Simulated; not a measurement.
# Screened on-site repulsion and Hund's exchange of the Ir d shell in cubic CsIrCl₃

A lattice model of the Ir d and Cl p electrons in CsIrCl₃ needs two energies for the Ir shell: the repulsion U between electrons on one site, and Hund's exchange J, which favours parallel spins. Both are smaller than their bare values V₀ and J₀ because electronic transitions left out of the model screen them. The questions are how far each is reduced, and whether one factor serves for both.

The crystal is a model cell, an ideal cubic perovskite relaxed without spin polarisation, and need not be a known phase. Below, e² stands for e²/4πε₀.

| quantity | symbol | value | unit | origin |
| --- | --- | --- | --- | --- |
| volume of the cell | V | 124 | Å³ | from the cell |
| valence electrons in the cell: 1 Cs × 1 + 1 Ir × 9 + 3 Cl × 7 | N | 31 | – | counted from the periodic table |
| bare on-site repulsion, mean over the orbitals of the metal shell | V_0 | 14.56 | eV | computed [1] |
| bare Hund exchange | J_0 | 0.566 | eV | computed [1] |
| long-wave limit of the constrained inverse dielectric function | ε_r^-1(0) | 0.341 | – | computed [1] |

[1] Computed: unnamed code, constrained RPA on PBE, plane waves, PAW.

Constants: ħ^2/2m_0 = 3.81 eV Å²; e^2/4πε_0 = 14.4 eV Å; a_B = 0.52918 Å.

## A student's solution (contains a mistake)

> The screening medium has the long-wave dielectric constant
>
> ε_r(0) = 1/0.341 = 2.93.
>
> Coulomb energies in a medium are divided by its dielectric constant, so
>
> U⁽⁰⁾ = V₀ ε_r⁻¹(0) = 14.56 eV × 0.341 = 4.96 eV.
>
> Hund's J is also a Coulomb integral, so
>
> J = J₀ ε_r⁻¹(0) = 0.566 eV × 0.341 = 0.19 eV.
>
> Screening reduces both to about a third.

## A neutral density has no long-range field

*Tutor's comments.* The division for U is a fair first estimate. The division for J is wrong. J is the self-interaction of the overlap density φ_aφ_b of two different orbitals, and orthogonality makes the total charge of that density zero. The long-wave constant describes the screening of a long-range field, which this density does not have.

The result itself gives a warning. It would leave Hund's coupling at a third of its bare size, whereas the spectra of d ions in solids show multiplet splittings that are only moderately below those of the free ions.

## Screening by wavenumber

The constrained random-phase approximation starts from

U = ⟨φφ|ε_r⁻¹v|φφ⟩,

where ε_r leaves out transitions inside the target bands, because the lattice model treats those itself. This matters here: with an odd number of electrons per cell, the non-magnetic crystal is a metal, and its full static dielectric function would diverge at long wavelengths.

The first approximation is a homogeneous, isotropic medium, so that ε_r depends on q alone. The factor 1/q² in the Coulomb interaction then cancels the q² of the volume element:

U = (2e²/π) ∫₀^∞ |f(q)|² ε_r⁻¹(q) dq.

The second is a Gaussian orbital density, |f(q)|² = exp(−σ²q²). Without screening the integral gives

V₀ = e²/(√π σ),

which fixes σ. The third is a single-pole form for the static screening:

ε(q) = 1 + [1/(ε_r(0) − 1) + q²/q_TF² + (ħ²q²/2m₀)²/(ħω_p)²]⁻¹.

It starts at ε_r(0) and falls to one at large q. The homogeneous U must therefore lie above V₀/ε_r(0).

For J, the form factor vanishes at q = 0. If the lowest multipole of the overlap density is l, then |f|² starts as q²ˡ; with the same Gaussian cut-off it peaks at q = √l/σ. Two d orbitals give l = 2 and l = 4, so J samples wavenumbers from about 1.4/σ to 2/σ, where little screening is left.

## The repulsion U

The valence-electron density and plasma energy are

n = N/V = 31/124 Å³ = 0.2500 Å⁻³

ħω_p = √(8πn e² ħ²/2m₀) = √(8π × 0.2500 × 14.4 × 3.81) eV = 18.57 eV.

The Thomas–Fermi wavenumber, with 3π²n = 7.402 Å⁻³, is

q_TF = √[4(3π²n)^(1/3)/(πa_B)] = √[4 × 7.402^(1/3)/(π × 0.52918)] Å⁻¹ = 2.165 Å⁻¹.

The orbital width is

σ = e²/(√π V₀) = 14.4 eV Å/(√π × 14.56 eV) = 0.5580 Å.

The integral is done by the midpoint rule: both functions are evaluated at the centres of intervals of 0.5 Å⁻¹ and multiplied.

form factor and single-pole inverse dielectric function at the centres of intervals of 0.5 1/Å (from the two formulas):

| q (1/Å) | exp(−σ²q²) | 1/ε(q) | product |
| --- | --- | --- | --- |
| 0.25 | 0.981 | 0.347 | 0.340 |
| 0.75 | 0.839 | 0.394 | 0.331 |
| 1.25 | 0.615 | 0.488 | 0.300 |
| 1.75 | 0.385 | 0.610 | 0.235 |
| 2.25 | 0.207 | 0.728 | 0.151 |
| 2.75 | 0.0949 | 0.819 | 0.0777 |
| 3.25 | 0.0373 | 0.882 | 0.0329 |
| 3.75 | 0.0125 | 0.922 | 0.0116 |
| 4.25 | 0.00361 | 0.948 | 0.00342 |

The products add up to 1.48, so

U⁽¹⁾ = (2 × 14.4 eV Å/π) × 1.48 × 0.5 Å⁻¹ = 6.78 eV.

The form-factor column summed in the same way returns V₀ to within rounding. Since σ was fixed by V₀, this checks only the midpoint rule.

## Hund's J

The scale is q_J = 1/σ = 1/0.5580 Å = 1.79 Å⁻¹. The screening is taken at 2q_J = 3.58 Å⁻¹, the peak for l = 4. The terms in the bracket of ε(q) are

1/(2.93 − 1) + (3.58/2.165)² = 3.252

(3.81 × 3.58²/18.57)² = (48.83/18.57)² = 6.914,

and therefore

J⁽¹⁾ = 0.566 eV/[1 + 1/(3.252 + 6.914)] = 0.52 eV.

## Against the full constrained screening

The reference is the constrained-RPA calculation on PBE that also gave V₀, J₀ and ε_r⁻¹(0). The comparison thus tests only the step from long-wave screening to screening on one site, not the accuracy of PBE or of the RPA.

| quantity | this estimate | held against | unit | estimate less reference |
| --- | --- | --- | --- | --- |
| simple division, against the constrained-RPA U | 4.96 | 5.28 (a) | eV | −0.32 (−6.1 %) |
| homogeneous model, against the same | 6.78 | 5.28 (a) | eV | +1.50 (+28 %) |
| J, against the constrained-RPA J | 0.52 | 0.41 (a) | eV | +0.110 (+27 %) |

(a) Full calculation, as in [1].

The full calculation reduces U to 0.36 of its bare value and J only to about 0.7, so one factor does not serve for both.

The close result of the simple division rests on cancelling errors. Letting the screening fade with q raises the estimate by about 1.8 eV, as the two results for U show. The homogeneous model then overshoots by 1.50 eV, and the likely reason is that the Ir orbital sits where the electron density and the polarisability are far above the cell's mean.

For J, part of the overshoot comes from the chosen wavenumber. At the l = 2 peak, near 2.5 Å⁻¹, the table gives 1/ε of about 0.78 and hence J of about 0.44 eV. Since both multipoles contribute, this choice explains only part of the miss. Even the l = 2 value lies above the reference, which points to stronger screening near the Ir site than in the homogeneous model, as for U.

## Use in a correlated-electron model

U and J would enter a d–p lattice model, solved for example by dynamical mean-field theory, to judge how strongly the Ir electrons are correlated. They belong to these orbitals and this energy window, and shouldn't be moved to a model with d bands only. They are also static values: U rises towards V₀ above the plasmon energy.

If such a study scans U over, say, ±0.5 eV about the reference, the simple division falls within that range here and the homogeneous model does not. The cancellation behind the simple division need not recur in another compound. An error of about a quarter in J is tolerable for a first survey of spin states, because the octahedral splitting of a 5d ion, most of which comes from covalency with the ligands, is much larger than J. It is too large for assigning d–d lines in resonant inelastic X-ray scattering, where multiplet splittings scale with J and a shift of 0.1 eV can be resolved. The student's J, less than half the reference, is further off still.

Measured cost of this study's runs, whether or not they are used above (PBE, CsIrCl3, 5 atoms, cutoff 420 eV), all on 4 threads of Arm Neoverse V1, shared host:

| run | k-mesh | screening k-mesh | wall time |
| --- | --- | --- | --- |
| cell relaxation | 4×4×4 | – | 4.9 s |
| SCF and constrained RPA | 6×6×6 | 4×4×4 | 7 min |
